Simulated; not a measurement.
# Br on W(110): change of the work function, part 2 of 4

Wanted: Δφ(θ) for Br/W(110), starting from the hollow site.

Plane-wave DFT, PBE, built-in PAW.

So far, work function, upper face (eV): step 2 (the clean slab) 4.84.

### Step 3. The covered slab, k-mesh 4×4×1, coverage 0.111 ML

System of this step: W36Br (Br/W(110)). The cell holds 37 atoms: 36 W and 1 Br. Its edges and angles: a = 8.210 Å, b = 8.210 Å, c = 27.174 Å, α = 90.0°, β = 90.0°, γ = 70.5°. Vacuum lies along c.

The clean slab as it ended is repeated in the plane and the adsorbate is set on one face; the cell's size fixes the coverage, and the k-mesh shrinks with it to keep the sampling density about even. Adsorbate and upper layers relax, since the dipole depends on the height.

input.yaml reads:

```yaml
crystal:
  lattice:
    - [6.7033722855, -4.74, 0.0]
    - [6.7033722855, 4.74, 0.0]
    - [0.0, 0.0, 27.1744474805]
  atoms:
    - { symbol: W, position: [0.0, 0.0, 0.3311934863] }
    - { symbol: W, position: [0.1666666667, 0.1666666667, 0.4134199025] }
    - { symbol: W, position: [0.0, 0.0, 0.4970401957] }
    - { symbol: W, position: [0.1666666667, 0.1666666667, 0.5777104242] }
    - { symbol: W, position: [0.0, 0.3333333333, 0.3311934863] }
    - { symbol: W, position: [0.1666666667, 0.5, 0.4134199025] }
    - { symbol: W, position: [0.0, 0.3333333333, 0.4970401957] }
    - { symbol: W, position: [0.1666666667, 0.5, 0.5777104242] }
    - { symbol: W, position: [0.0, 0.6666666667, 0.3311934863] }
    - { symbol: W, position: [0.1666666667, 0.8333333333, 0.4134199025] }
    - { symbol: W, position: [0.0, 0.6666666667, 0.4970401957] }
    - { symbol: W, position: [0.1666666667, 0.8333333333, 0.5777104242] }
    - { symbol: W, position: [0.3333333333, 0.0, 0.3311934863] }
    - { symbol: W, position: [0.5, 0.1666666667, 0.4134199025] }
    - { symbol: W, position: [0.3333333333, 0.0, 0.4970401957] }
    - { symbol: W, position: [0.5, 0.1666666667, 0.5777104242] }
    - { symbol: W, position: [0.3333333333, 0.3333333333, 0.3311934863] }
    - { symbol: W, position: [0.5, 0.5, 0.4134199025] }
    - { symbol: W, position: [0.3333333333, 0.3333333333, 0.4970401957] }
    - { symbol: W, position: [0.5, 0.5, 0.5777104242] }
    - { symbol: W, position: [0.3333333333, 0.6666666667, 0.3311934863] }
    - { symbol: W, position: [0.5, 0.8333333333, 0.4134199025] }
    - { symbol: W, position: [0.3333333333, 0.6666666667, 0.4970401957] }
    - { symbol: W, position: [0.5, 0.8333333333, 0.5777104242] }
    - { symbol: W, position: [0.6666666667, 0.0, 0.3311934863] }
    - { symbol: W, position: [0.8333333333, 0.1666666667, 0.4134199025] }
    - { symbol: W, position: [0.6666666667, 0.0, 0.4970401957] }
    - { symbol: W, position: [0.8333333333, 0.1666666667, 0.5777104242] }
    - { symbol: W, position: [0.6666666667, 0.3333333333, 0.3311934863] }
    - { symbol: W, position: [0.8333333333, 0.5, 0.4134199025] }
    - { symbol: W, position: [0.6666666667, 0.3333333333, 0.4970401957] }
    - { symbol: W, position: [0.8333333333, 0.5, 0.5777104242] }
    - { symbol: W, position: [0.6666666667, 0.6666666667, 0.3311934863] }
    - { symbol: W, position: [0.8333333333, 0.8333333333, 0.4134199025] }
    - { symbol: W, position: [0.6666666667, 0.6666666667, 0.4970401957] }
    - { symbol: W, position: [0.8333333333, 0.8333333333, 0.5777104242] }
    - { symbol: Br, position: [0.28, 0.28, 0.6688065137] }
kpoints:
  mp_grid: { grid: [4, 4, 1] }
hamiltonian:
  xc: pbe
scf:
  occupations: { method: fermi_dirac, width: 0.1 }
  convergence: { dr2_threshold: 1.0e-08 }
efield:
  axis: 3
  dipole_correction: true
  ramp_position: 0.97
  ramp_width: 0.06
relax:
  f_tol: 0.02
  max_steps: 60
  constraints:
    - { sites: [0, 1, 4, 5, 8, 9, 12, 13, 16, 17, 20, 21, 24, 25, 28, 29, 32, 33] }
output:
  write_potential: true
  write_density: true
  volumetric_format: npy
```

On the command line:

```console
$ dft run input.yaml --threads 4 --pin off --max-ram 16384MiB --backend cpu --events-out ev --progress --plain --runs-dir out
```

Numbers of over 12 decimals in the logs are rounded to 6 here.

What it wrote:

```text
[...]
Crystal: 37 atoms, lattice volume = 1726.881 Å³
Basis set: ecut = 420 eV, 33771 PW (Γ), exchange–correlation on 120×120×384 points (8 copies of the dense FFT grid, shifted against one another)
Bands: 307, of which v1, the nominal top of the filled ones, is band 256 counted from 1 (255 counted from 0)
Symmetry: 2 space group operations
[...]
k-points: 7 of 16 (time reversal used)
[...]
SCF iter   1: F=—  HF=-376614.157506 eV  |F-HF|=—  |Δ(HF+E_count)|=         —  Δρ=9.40e-3  dr2=1.85e1  ethr=1.77e-3  p=0.048 e·Å  D=5.07e-3 V/Å  ΔV_dip=-0.14 eV  dr2_dipole=1.47e-2  V_vac-E_F(+/−)=4.90/5.04 eV  ⟨swp⟩=11.9  Hψ=11887  notcnv=0
[...]
SCF iter  11: F=-376613.316510 eV  HF=-376613.316510 eV  |F-HF|=1.27e-8  |Δ(HF+E_count)|=   8.27e-9  Δρ=2.16e-7  dr2=1.41e-9  ethr=1.96e-12  p=0.024 e·Å  D=2.47e-3 V/Å  ΔV_dip=-0.07 eV  dr2_dipole=6.84e-12  V_vac-E_F(+/−)=4.83/4.90 eV  ⟨swp⟩=11.0  Hψ=14439  notcnv=0
SCF 1 converged in 11 iterations: F = -376613.316510 eV  dr2 = 1.41e-9
[...]
relax step   1: F+E_penalty+E_count = -376613.31650984 eV  Δ(F+E_penalty+E_count) = +0.000e0 eV  max|allowed force component| = 1.403e0 eV/Å  Δτ_max = 0.0000 Å  (11 SCF iters, accepted)
[...]
SCF iter  10: F=-376613.563936 eV  HF=-376613.563936 eV  |F-HF|=8.61e-9  |Δ(HF+E_count)|=   1.76e-8  Δρ=2.42e-7  dr2=1.85e-9  ethr=1.96e-12  p=0.104 e·Å  D=1.09e-2 V/Å  ΔV_dip=-0.30 eV  dr2_dipole=3.66e-11  V_vac-E_F(+/−)=4.60/4.90 eV  ⟨swp⟩=11.6  Hψ=15430  notcnv=0
SCF 2 converged in 10 iterations: F = -376613.563936 eV  dr2 = 1.85e-9
[...]
relax step   2: F+E_penalty+E_count = -376613.56393609 eV  Δ(F+E_penalty+E_count) = -2.474e-1 eV  max|allowed force component| = 6.936e-1 eV/Å  Δτ_max = 0.1967 Å  (10 SCF iters, accepted)
SCF iter   1: F=—  HF=-376613.672371 eV  |F-HF|=—  |Δ(HF+E_count)|=         —  Δρ=2.44e-3  dr2=2.16e-1  ethr=8.95e-4  p=0.104 e·Å  D=1.09e-2 V/Å  ΔV_dip=-0.30 eV  dr2_dipole=1.73e-2  V_vac-E_F(+/−)=4.60/4.89 eV  ⟨swp⟩=7.3  Hψ=5251  notcnv=0
[...]
SCF iter   9: F=-376613.641143 eV  HF=-376613.641143 eV  |F-HF|=9.31e-9  |Δ(HF+E_count)|=   5.06e-8  Δρ=3.35e-7  dr2=4.38e-9  ethr=1.96e-12  p=0.149 e·Å  D=1.56e-2 V/Å  ΔV_dip=-0.42 eV  dr2_dipole=1.96e-10  V_vac-E_F(+/−)=4.47/4.90 eV  ⟨swp⟩=11.9  Hψ=16369  notcnv=0
SCF 3 converged in 9 iterations: F = -376613.641143 eV  dr2 = 4.38e-9
relax step   3: F+E_penalty+E_count = -376613.64114284 eV  Δ(F+E_penalty+E_count) = -7.721e-2 eV  max|allowed force component| = 5.126e-1 eV/Å  Δτ_max = 0.1955 Å  (9 SCF iters, accepted)
[...]
relax step   4: F+E_penalty+E_count = -376613.65993995 eV  Δ(F+E_penalty+E_count) = -1.880e-2 eV  max|allowed force component| = 1.060e-1 eV/Å  Δτ_max = 0.0752 Å  (8 SCF iters, accepted)
SCF iter   1: F=—  HF=-376613.659070 eV  |F-HF|=—  |Δ(HF+E_count)|=         —  Δρ=2.76e-4  dr2=1.90e-3  ethr=6.17e-6  p=0.136 e·Å  D=1.43e-2 V/Å  ΔV_dip=-0.39 eV  dr2_dipole=8.62e-6  V_vac-E_F(+/−)=4.51/4.90 eV  ⟨swp⟩=3.1  Hψ=4304  notcnv=0
[...]
SCF iter   7: F=-376613.661373 eV  HF=-376613.661373 eV  |F-HF|=1.17e-8  |Δ(HF+E_count)|=   5.02e-8  Δρ=3.24e-7  dr2=3.09e-9  ethr=1.96e-12  p=0.137 e·Å  D=1.43e-2 V/Å  ΔV_dip=-0.39 eV  dr2_dipole=5.98e-11  V_vac-E_F(+/−)=4.51/4.90 eV  ⟨swp⟩=11.7  Hψ=16103  notcnv=0
SCF 5 converged in 7 iterations: F = -376613.661373 eV  dr2 = 3.09e-9
relax step   5: F+E_penalty+E_count = -376613.66137288 eV  Δ(F+E_penalty+E_count) = -1.433e-3 eV  max|allowed force component| = 1.960e-2 eV/Å  Δτ_max = 0.0285 Å  (7 SCF iters, accepted)
NSCF: frozen V_eff on 7 k-points
[...]
SCF converged after 7 iterations
Free energy (F): -376613.661373 eV
[...]
Internal energy: -376612.805874 eV  (E = F + TS)
E sigma→0 (E₀):  -376613.233623 eV
Entropy (-TS):   -0.855499 eV (-23.122 meV/atom)
Fermi energy:    4.561999 eV
Dipole field:    D = 0.014318 V/Å  (p = 0.136640 e·Å, saw-weighted, corrected)
Work function:   Φ+ = 4.5082 eV   Φ− = 4.8972 eV
[...]
--- Forces (eV/Å), atoms counted from 1 ---
  atom   1  W      0.00356745     0.00000000     0.38683023
  atom   2  W      0.05275508     0.00000000    -0.31412449
  atom   3  W      0.00114150     0.00000000     0.00041124
  atom   4  W     -0.00682680     0.00000000    -0.01959799
  atom   5  W      0.01094789    -0.02093161     0.34577038
  atom   6  W      0.01044901    -0.01774842    -0.31906260
  atom   7  W     -0.00139084     0.00876864    -0.00382703
  atom   8  W     -0.00602848     0.00567431     0.00479260
  atom   9  W     -0.00690498    -0.03799650     0.36653930
  atom  10  W      0.03769752     0.01924151    -0.36715995
  atom  11  W     -0.00245504    -0.00595354     0.00498279
  atom  12  W     -0.00287046     0.00237454     0.00532855
  atom  13  W      0.01094789     0.02093161     0.34577038
  atom  14  W      0.01044901     0.01774842    -0.31906260
  atom  15  W     -0.00139084    -0.00876864    -0.00382703
  atom  16  W     -0.00602848    -0.00567431     0.00479260
  atom  17  W     -0.01813138     0.00000000     0.33369280
  atom  18  W     -0.01765739     0.00000000    -0.35799226
  atom  19  W     -0.00046836     0.00000000     0.00053981
  atom  20  W      0.00094432     0.00000000    -0.01283703
  atom  21  W     -0.02103547    -0.02089245     0.34694768
  atom  22  W     -0.03710077    -0.00892217    -0.38976096
  atom  23  W      0.00314325     0.00121672    -0.00138394
  atom  24  W      0.00399514     0.00285835     0.00375210
  atom  25  W     -0.00690498     0.03799650     0.36653930
  atom  26  W      0.03769752    -0.01924151    -0.36715995
  atom  27  W     -0.00245504     0.00595354     0.00498279
  atom  28  W     -0.00287046    -0.00237454     0.00532855
  atom  29  W     -0.02103547     0.02089245     0.34694768
  atom  30  W     -0.03710077     0.00892217    -0.38976096
  atom  31  W      0.00314325    -0.00121672    -0.00138394
  atom  32  W      0.00399514    -0.00285835     0.00375210
  atom  33  W      0.02761787     0.00000000     0.39006396
  atom  34  W     -0.03014793     0.00000000    -0.41047356
  atom  35  W     -0.00084564     0.00000000    -0.00395836
  atom  36  W      0.00064674     0.00000000     0.01167636
  atom  37  Br     0.01050922     0.00000000     0.00194859
  max |Σ_I F_I| component: 1.72e-5 eV/Å
--- Band table (eV; the first three rows and the last of 7) ---
  k-point 0: bands = [... 252 lower, 4.3297, 4.3393, 4.3721, 4.3849, 4.9928, 5.0764, 5.0810, 5.3470, ... 47 higher]
  k-point 1: bands = [... 252 lower, 4.5249, 4.5770, 4.6060, 4.6485, 4.6973, 4.7462, 4.8182, 4.9100, ... 47 higher]
  k-point 2: bands = [... 252 lower, 4.5632, 4.5755, 4.5865, 4.6210, 4.7112, 4.7422, 4.8379, 4.8892, ... 47 higher]
  k-point 6: bands = [... 252 lower, 4.0576, 4.1151, 4.2690, 4.3465, 4.3786, 4.4172, 4.4803, 4.6350, ... 47 higher]
--- Relaxed structure (5 steps of the walk, 5 accepted, 0 SCFs on fresh bases) ---
  F+E_penalty+E_count = -376613.66137288 eV   max|allowed force component| = 1.960e-2 eV/Å
  atoms:
    - { symbol: W, position: [0.0, 0.0, 0.331193] }
    - { symbol: W, position: [0.1666666667, 0.1666666667, 0.413420] }
    - { symbol: W, position: [0.000742669, 0.000742669, 0.496849] }
    - { symbol: W, position: [0.162412, 0.162412, 0.579111] }
    - { symbol: W, position: [-2.7755575615628914e-17, 0.333333, 0.331193] }
    - { symbol: W, position: [0.166667, 0.5, 0.413420] }
    - { symbol: W, position: [0.000742952, 0.333893, 0.497267] }
    - { symbol: W, position: [0.167519, 0.502310, 0.578625] }
    - { symbol: W, position: [0.0, 0.6666666667, 0.331193] }
    - { symbol: W, position: [0.166667, 0.8333333333, 0.413420] }
    - { symbol: W, position: [-0.000665455, 0.667951, 0.496516] }
    - { symbol: W, position: [0.168750, 0.832916, 0.577446] }
    - { symbol: W, position: [0.333333, -2.7755575615628914e-17, 0.331193] }
    - { symbol: W, position: [0.5, 0.166667, 0.413420] }
    - { symbol: W, position: [0.333893, 0.000742952, 0.497267] }
    - { symbol: W, position: [0.502310, 0.167519, 0.578625] }
    - { symbol: W, position: [0.3333333333, 0.3333333333, 0.331193] }
    - { symbol: W, position: [0.5, 0.5, 0.413420] }
    - { symbol: W, position: [0.333228, 0.333228, 0.497362] }
    - { symbol: W, position: [0.503199, 0.503199, 0.577346] }
    - { symbol: W, position: [0.333333, 0.6666666667, 0.331193] }
    - { symbol: W, position: [0.500000, 0.833333, 0.413420] }
    - { symbol: W, position: [0.332505, 0.666613, 0.496887] }
    - { symbol: W, position: [0.500332, 0.832760, 0.577195] }
    - { symbol: W, position: [0.6666666667, 0.0, 0.331193] }
    - { symbol: W, position: [0.8333333333, 0.166667, 0.413420] }
    - { symbol: W, position: [0.667951, -0.000665455, 0.496516] }
    - { symbol: W, position: [0.832916, 0.168750, 0.577446] }
    - { symbol: W, position: [0.6666666667, 0.333333, 0.331193] }
    - { symbol: W, position: [0.833333, 0.500000, 0.413420] }
    - { symbol: W, position: [0.666613, 0.332505, 0.496887] }
    - { symbol: W, position: [0.832760, 0.500332, 0.577195] }
    - { symbol: W, position: [0.6666666667, 0.6666666667, 0.331193] }
    - { symbol: W, position: [0.8333333333, 0.8333333333, 0.413420] }
    - { symbol: W, position: [0.666460, 0.666460, 0.496915] }
    - { symbol: W, position: [0.833908, 0.833908, 0.576862] }
    - { symbol: Br, position: [0.282586, 0.282586, 0.656440] }
```

Run time: 15 min. Hardware: 4 threads of Arm Neoverse V1, shared host; peak memory 9.6 GiB; 60 min of CPU time.

This run has no spin polarisation although its electron count is odd.

Relaxation path:

| step | energy less that of the first step (eV) | largest force component (eV/Å) |
| --- | --- | --- |
| 1 | 0.0000 | 1.4028 |
| 2 | -0.2474 | 0.6936 |
| 3 | -0.3246 | 0.5126 |
| 4 | -0.3434 | 0.1060 |
| 5 | -0.3449 | 0.0196 |

Forces are held to the 2 operations that the run works with; a distortion that breaks them can't arise in this run.

The atoms that moved most (Å):

| atom | dx | dy | dz | length |
| --- | --- | --- | --- | --- |
| Br37 | 0.035 | 0.000 | -0.336 | 0.338 |
| W4 | -0.057 | 0.000 | 0.038 | 0.069 |
| W20 | 0.043 | 0.000 | -0.010 | 0.044 |
| W8 | 0.021 | 0.007 | 0.025 | 0.033 |
| W16 | 0.021 | -0.007 | 0.025 | 0.033 |
| W36 | 0.008 | 0.000 | -0.023 | 0.024 |
| W28 | 0.011 | 0.012 | -0.007 | 0.018 |
| W12 | 0.011 | -0.012 | -0.007 | 0.018 |

The relaxed structure:

```
W Br
1.0
     6.70337   -4.74000    0.00000
     6.70337    4.74000    0.00000
     0.00000    0.00000   27.17445
W Br
36 1
Cartesian
  0.0000 0.0000 9.0000
  2.2345 0.0000 11.2345
  0.0100 0.0000 13.5016
  2.1774 0.0000 15.7370
  2.2345 1.5800 9.0000
  4.4689 1.5800 11.2345
  2.2432 1.5791 13.5130
  4.4901 1.5869 15.7238
  4.4689 3.1600 9.0000
  6.7034 3.1600 11.2345
  4.4731 3.1692 13.4926
  6.7145 3.1481 15.6918
  2.2345 -1.5800 9.0000
  4.4689 -1.5800 11.2345
  2.2432 -1.5791 13.5130
  4.4901 -1.5869 15.7238
  4.4689 0.0000 9.0000
  6.7034 0.0000 11.2345
  4.4675 0.0000 13.5155
  6.7463 0.0000 15.6891
  6.7034 1.5800 9.0000
  8.9378 1.5800 11.2345
  6.6975 1.5837 13.5026
  8.9362 1.5757 15.6850
  4.4689 -3.1600 9.0000
  6.7034 -3.1600 11.2345
  4.4731 -3.1692 13.4926
  6.7145 -3.1481 15.6918
  6.7034 -1.5800 9.0000
  8.9378 -1.5800 11.2345
  6.6975 -1.5837 13.5026
  8.9362 -1.5757 15.6850
  8.9378 0.0000 9.0000
  11.1723 0.0000 11.2345
  8.9351 0.0000 13.5034
  11.1800 0.0000 15.6759
  3.7886 0.0000 17.8384
```

Numbers from this step:

```yaml
energy_at_zero_smearing: -376613.2336 eV
work_function_upper_face: 4.508 eV
work_function_lower_face: 4.897 eV
dipole_along_the_normal: 0.1366 e·Å
step_between_the_vacuum_levels: -0.3891 eV
```

Running mean over 2.234 Å of the planar mean; the ramp of the sawtooth is left out. Electron's electrostatic potential energy less the Fermi level against z:

| z (Å) | electron's electrostatic potential energy less the Fermi level (eV) |
| --- | --- |
| 3.5 | 4.90 |
| 4.0 | 4.90 |
| 4.5 | 4.89 |
| 5.0 | 4.88 |
| 5.5 | 4.86 |
| 6.0 | 4.75 |
| 6.5 | 4.41 |
| 7.0 | 3.27 |
| 7.5 | -0.115 |
| 8.0 | -5.75 |
| 8.5 | -10.5 |
| 9.0 | -12.2 |
| 9.5 | -12.5 |
| 10.0 | -12.6 |
| 10.5 | -12.7 |
| 11.0 | -12.7 |
| 11.5 | -12.7 |
| 12.0 | -12.5 |
| 12.5 | -12.4 |
| 13.0 | -12.6 |
| 13.5 | -12.8 |
| 14.0 | -12.9 |
| 14.5 | -13.0 |
| 15.0 | -12.8 |
| 15.5 | -12.5 |
| 16.0 | -11.7 |
| 16.5 | -8.53 |
| 17.0 | -3.47 |
| 17.5 | 0.651 |
| 18.0 | 2.39 |
| 18.5 | 3.10 |
| 19.0 | 3.76 |
| 19.5 | 4.28 |
| 20.0 | 4.46 |
| 20.5 | 4.50 |
| 21.0 | 4.51 |
| 21.5 | 4.51 |
| 22.0 | 4.51 |
| 22.5 | 4.51 |
| 23.0 | 4.51 |
| 23.5 | 4.51 |
| 24.0 | 4.51 |

The relaxation took 5 steps and lowered the energy by 0.34 eV; the largest force on the free atoms ends at 0.020 eV/Å.

The covered face has 4.51 eV, -0.34 eV against the clean one; the bare back face has moved by -0.00 eV, a measure of how thin the slab is.

(Continued in part 3 of 4.)

[Logs are printed without paths, hosts, clocks, repeated set-up lines and the standing remarks that a program may print on its own settings, such as how far it seeks lower states.]

[Hosts, paths, dates, database ids (printed as entryN), source tags and the programs' standing remarks are cut or masked in the printed files.]

[Maps of the electrostatic potential energy from the program leave out the sawtooth potential of an applied field or a dipole correction, so their vacuum need not be flat; planar profiles and work functions include it.]
